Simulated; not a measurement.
# Simulated STM of Cu(211), part 4 of 4

Wanted: filled- and empty-state images of Cu(211).

Plane-wave DFT, r2SCAN, built-in PAW (the session's first sound run).

So far, work function, upper face (eV): step 2 (relaxing the slab, r2SCAN) 4.53; step 3 (images and spectra, r2SCAN) 4.55; step 4 (another functional: hamiltonian.xc = "rpbe") 4.38; step 5 (another functional: hamiltonian.xc = "pbe") 4.55.

## (7) Varying the input

Level of this step: plane-wave DFT, r2SCAN, built-in PAW; Tersoff-Hamann images.

Another changed input: it repeats the earlier run that gave the images with crystal.symmetry to detect: false, scf.occupations.method from fermi_dirac to gaussian and scf.occupations.width from 0.05 to 0.1; its output block differs too.

input.yaml reads:

```yaml
crystal:
  lattice:
    - [2.55265548, 0.0, 0.0]
    - [0.0, 6.25270342, 0.0]
    - [0.0, 0.0, 25.8426579714]
  atoms:
    - { symbol: Cu, position: [0.5, 0.0, 0.3289135355] }
    - { symbol: Cu, position: [0.0, 0.66666667, 0.3574279462] }
    - { symbol: Cu, position: [0.5, 0.33333333, 0.385942357] }
    - { symbol: Cu, position: [0.0, 0.0, 0.4144567677] }
    - { symbol: Cu, position: [0.5, 0.6631823462, 0.4415989745] }
    - { symbol: Cu, position: [0.0, 0.3310457879, 0.4701656974] }
    - { symbol: Cu, position: [0.5, -0.0032685115, 0.4975835956] }
    - { symbol: Cu, position: [0.0, 0.6631235676, 0.5261332552] }
    - { symbol: Cu, position: [0.5, 0.33224107, 0.5539223009] }
    - { symbol: Cu, position: [0.0, -0.0063517403, 0.5807109945] }
    - { symbol: Cu, position: [0.5, 0.6646967732, 0.6119013946] }
    - { symbol: Cu, position: [0.0, 0.3357961743, 0.6368575378] }
    - { symbol: Cu, position: [0.5, 0.0107449947, 0.6605481925] }
  symmetry: { detect: false }
kpoints:
  mp_grid: { grid: [24, 10, 1] }
hamiltonian:
  xc: r2scan
scf:
  occupations: { method: gaussian, width: 0.1 }
  convergence: { dr2_threshold: 1.0e-09 }
  n_extra_bands: 26
efield:
  axis: 3
  dipole_correction: true
  ramp_position: 0.97
  ramp_width: 0.06
output:
  band_densities: [{ e_range: [-1.0, 0] }, { e_range: [0, 1.0] }]
  write_potential: true
  write_density: true
  volumetric_format: npy
```

Run with:

```
dft run input.yaml --threads 4 --pin off --max-ram 12288MiB --backend cpu --events-out ev --progress --plain --runs-dir out
```

Numbers of over 12 decimals in the logs are rounded to 6 here.

Log:

```text
[...]
Crystal: 13 atoms, lattice volume = 412.475 Å³
Basis set: ecut = 500 eV, 10553 PW (Γ), exchange–correlation on 80×192×768 points (64 copies of the dense FFT grid, shifted against one another)
Bands: 150, of which v1, the nominal top of the filled ones, is band 124 counted from 1 (123 counted from 0)
Symmetry: 1 space group operations
k-points: 122 of 240 (time reversal used)
[...]
SCF iter   1: F=—  HF=-86202.672253 eV  |F-HF|=—  |Δ(HF+E_count)|=         —  Δρ=2.59e-2  dr2=1.59e0  dr2_τ=1.22e-2  ethr=1.77e-3  p=-0.004 e·Å  D=-1.75e-3 V/Å  ΔV_dip=0.05 eV  dr2_dipole=4.16e-3  V_vac-E_F(+/−)=4.78/4.74 eV  ⟨swp⟩=7.1  Hψ=75526  notcnv=0  defer=1266
[...]
SCF iter  19: F=-86202.438512 eV  HF=-86202.438512 eV  |F-HF|=1.16e-9  |Δ(HF+E_count)|=  4.37e-10  Δρ=2.12e-7  dr2=8.54e-10  dr2_τ=7.14e-13  ethr=1.00e-12  p=-0.005 e·Å  D=-1.98e-3 V/Å  ΔV_dip=0.05 eV  dr2_dipole=8.86e-11  V_vac-E_F(+/−)=4.55/4.50 eV  ⟨swp⟩=4.9  Hψ=45087  notcnv=0
SCF 1 converged in 19 iterations: F = -86202.438512 eV  dr2 = 8.54e-10
[...]
SCF converged after 19 iterations
[...]
Free energy (F): -86202.438512 eV
[...]
Internal energy: -86202.419034 eV  (E = F + TS)
E sigma→0 (E₀):  -86202.428773 eV
Entropy (-TS):   -0.019478 eV (-1.498 meV/atom)
Fermi energy:    3.351745 eV
Dipole field:    D = -0.001971 V/Å  (p = -0.004493 e·Å, saw-weighted, corrected)
Work function:   Φ+ = 4.5538 eV   Φ− = 4.5029 eV
[...]
--- Band table (eV; the first three rows and the last of 122) ---
  k-point 0: bands = [... 120 lower, 1.7948, 1.8921, 1.9044, 2.1807, 2.2074, 2.7159, 3.2016, 3.4954, ... 22 higher]
  k-point 1: bands = [... 120 lower, 1.7953, 1.8872, 1.9002, 1.9068, 2.4881, 2.6253, 3.0845, 3.9338, ... 22 higher]
  k-point 2: bands = [... 120 lower, 1.7965, 1.8744, 1.8891, 1.9725, 2.1323, 3.0025, 3.2670, 3.4554, ... 22 higher]
  k-point 121: bands = [... 120 lower, 3.3958, 3.6243, 3.6442, 3.9839, 4.2095, 4.7540, 5.3881, 6.2519, ... 22 higher]
--- Band densities, each state counted as filled ---
  window                                       electrons  max residual (eV)  cut levels
  e_range: [-1, 0]                              4.266667             1.8e-6           0
  e_range: [0, 1]                               3.875000             3.9e-4           0
```

Elapsed: 18 min, on 4 threads of Arm Neoverse V1, shared host; peak memory 9.3 GiB.

Numbers from this step:

```yaml
energy_at_zero_smearing: -86202.4288 eV
work_function_upper_face: 4.554 eV
work_function_lower_face: 4.503 eV
dipole_along_the_normal: -0.004493 e·Å
decay_constant_at_minus_1_v: 1.188 Å⁻¹
decay_constant_at_plus_1_v: 1.118 Å⁻¹
step_between_the_vacuum_levels: 0.05093 eV
```

Tip height over the top atom over a1 and a2. Constant current at the density 1.279e-04 e/Å^3, sample bias -1 V.

Ten even steps from '_' (2.64 Å) to '@' (3.21 Å):
```
@@@@@@@@@@@@@@@@@@@@@@@@@@@@@@@@@@@@@@@@
%%%%%%%%%%%%%%%%%%%%%%%%%%%%%%%%%%%%%%%%
########################################
****************************************
==============++++++++++++++============
----------------------------------------
::::::::::::::::::::::::::::::::::::::::
__________________......________________
________________________________________
________________________________________
________________________________________
..............______________............
::::::..............................::::
----------------------------------------
========================================
++++++++++++++++++++++++++++++++++++++++
****************************************
########################################
%%%%%%%%%%%%%%%%%%%%%%%%%%%%%%%%%%%%%%%%
%%%%@@@@@@@@@@@@@@@@@@@@@@@@@@@@@@@@@@%%
@@@@@@@@@@@@@@@@@@@@@@@@@@@@@@@@@@@@@@@@
@@@@@@@@@@@@@@@@@@@@@@@@@@@@@@@@@@@@@@@@
@@@@@@@@@@@@@@@@@@@@@@@@@@@@@@@@@@@@@@@@
@@@@@@@@@@@@@@@@@@@@@@@@@@@@@@@@@@@@@@@@
```
Columns: a1 from 0 to 0.95; rows upwards: a2 from 0 to 0.958.

Tip height over the top atom over a1 and a2. Constant current at the density 2.411e-04 e/Å^3, sample bias +1 V.

Values in Å, 12 rows by 16 columns, each cell a mean:
```
3.17 3.17 3.17 3.17 3.17 3.17 3.17 3.17 3.17 3.17 3.17 3.17 3.17 3.17 3.17 3.17
3.02 3.02 3.03 3.03 3.03 3.03 3.03 3.03 3.03 3.03 3.03 3.03 3.03 3.03 3.03 3.02
2.82 2.82 2.82 2.82 2.83 2.83 2.83 2.83 2.83 2.83 2.83 2.83 2.82 2.82 2.82 2.82
2.62 2.62 2.62 2.62 2.62 2.62 2.63 2.63 2.63 2.63 2.62 2.62 2.62 2.62 2.62 2.62
2.54 2.54 2.54 2.54 2.54 2.54 2.54 2.54 2.54 2.54 2.54 2.54 2.54 2.54 2.54 2.54
2.60 2.60 2.60 2.60 2.60 2.60 2.60 2.60 2.60 2.60 2.60 2.60 2.60 2.60 2.60 2.60
2.74 2.74 2.74 2.74 2.74 2.74 2.74 2.74 2.74 2.74 2.74 2.74 2.74 2.74 2.74 2.74
2.90 2.90 2.90 2.90 2.90 2.90 2.90 2.90 2.90 2.90 2.90 2.90 2.90 2.90 2.90 2.90
3.05 3.05 3.06 3.06 3.06 3.06 3.06 3.06 3.06 3.06 3.06 3.06 3.06 3.06 3.06 3.05
3.17 3.17 3.17 3.17 3.17 3.17 3.18 3.18 3.18 3.18 3.18 3.17 3.17 3.17 3.17 3.17
3.24 3.24 3.24 3.24 3.24 3.24 3.24 3.24 3.24 3.24 3.24 3.24 3.24 3.24 3.24 3.24
3.24 3.24 3.24 3.24 3.24 3.24 3.24 3.24 3.24 3.24 3.24 3.24 3.24 3.24 3.24 3.24
```
Columns: a1 from 0 to 0.95; rows upwards: a2 from 0 to 0.958.

| quantity | this run | earlier run | difference |
| --- | --- | --- | --- |
| work function, upper face (eV) | 4.554 | 4.553 | 8.1e-4 |
| work function, lower face (eV) | 4.503 | 4.502 | 5.4e-4 |
| dipole along the normal (e·Å) | -0.004493 | -0.004469 | -2.4e-5 |
| decay constant at -1 V (Å⁻¹) | 1.188 | 1.188 | -3.5e-5 |
| corrugation at -1 V, setpoint from 3 Å (Å) | 0.5680 | 0.5680 | -2.2e-5 |
| decay constant at +1 V (Å⁻¹) | 1.118 | 1.118 | -1.5e-5 |
| corrugation at +1 V, setpoint from 3 Å (Å) | 0.7223 | 0.7223 | -7.2e-5 |

Nothing in the table moves by 0.01 in its unit (for the dipole 0.5 % and 5e-5 e·Å).

## (8) What came out

```json
{
 "work function": "4.55 eV",
 "filled states, sample bias -0.3 V, setpoint the mean density at 3 Å": "corrugation 0.60 Å, highest over Cu",
 "filled states, sample bias -0.3 V, setpoint the mean density at 4.5 Å": "corrugation 0.36 Å, highest over Cu",
 "filled states, sample bias -1 V, setpoint the mean density at 3 Å": "corrugation 0.57 Å, highest over Cu",
 "filled states, sample bias -1 V, setpoint the mean density at 4.5 Å": "corrugation 0.35 Å, highest over Cu",
 "filled states, sample bias -2 V, setpoint the mean density at 3 Å": "corrugation 0.65 Å, highest over Cu",
 "filled states, sample bias -2 V, setpoint the mean density at 4.5 Å": "corrugation 0.40 Å, highest over Cu",
 "empty states, sample bias +0.3 V, setpoint the mean density at 3 Å": "corrugation 0.67 Å, highest over Cu",
 "empty states, sample bias +0.3 V, setpoint the mean density at 4.5 Å": "corrugation 0.48 Å, highest over Cu",
 "empty states, sample bias +1 V, setpoint the mean density at 3 Å": "corrugation 0.72 Å, highest over Cu",
 "empty states, sample bias +1 V, setpoint the mean density at 4.5 Å": "corrugation 0.54 Å, highest over Cu",
 "empty states, sample bias +2 V, setpoint the mean density at 3 Å": "corrugation 0.84 Å, highest over Cu",
 "empty states, sample bias +2 V, setpoint the mean density at 4.5 Å": "corrugation 0.60 Å, highest over Cu"
}
```

In words: The bright spots lie over Cu in the filled states and over Cu in the empty states, with corrugations from 0.35 to 0.84 Å. Between 3 and 5 Å the density falls as exp(−2κz) with κ from 1.01 to 1.24 Å⁻¹, so the current drops by a factor of 7.5 to 12 per ångström. On this stepped face the corrugation is mostly the profile of the step. The Tersoff-Hamann model takes an s-wave tip and leaves out forces between tip and sample. The in-plane cell was held at the value typed in, not relaxed.

[Logs are printed without paths, hosts, clocks, repeated set-up lines and the standing remarks that a program may print on its own settings, such as how far it seeks lower states.]

[Hosts, paths, dates, database ids (printed as entryN), source tags and the programs' standing remarks are cut or masked in the printed files.]
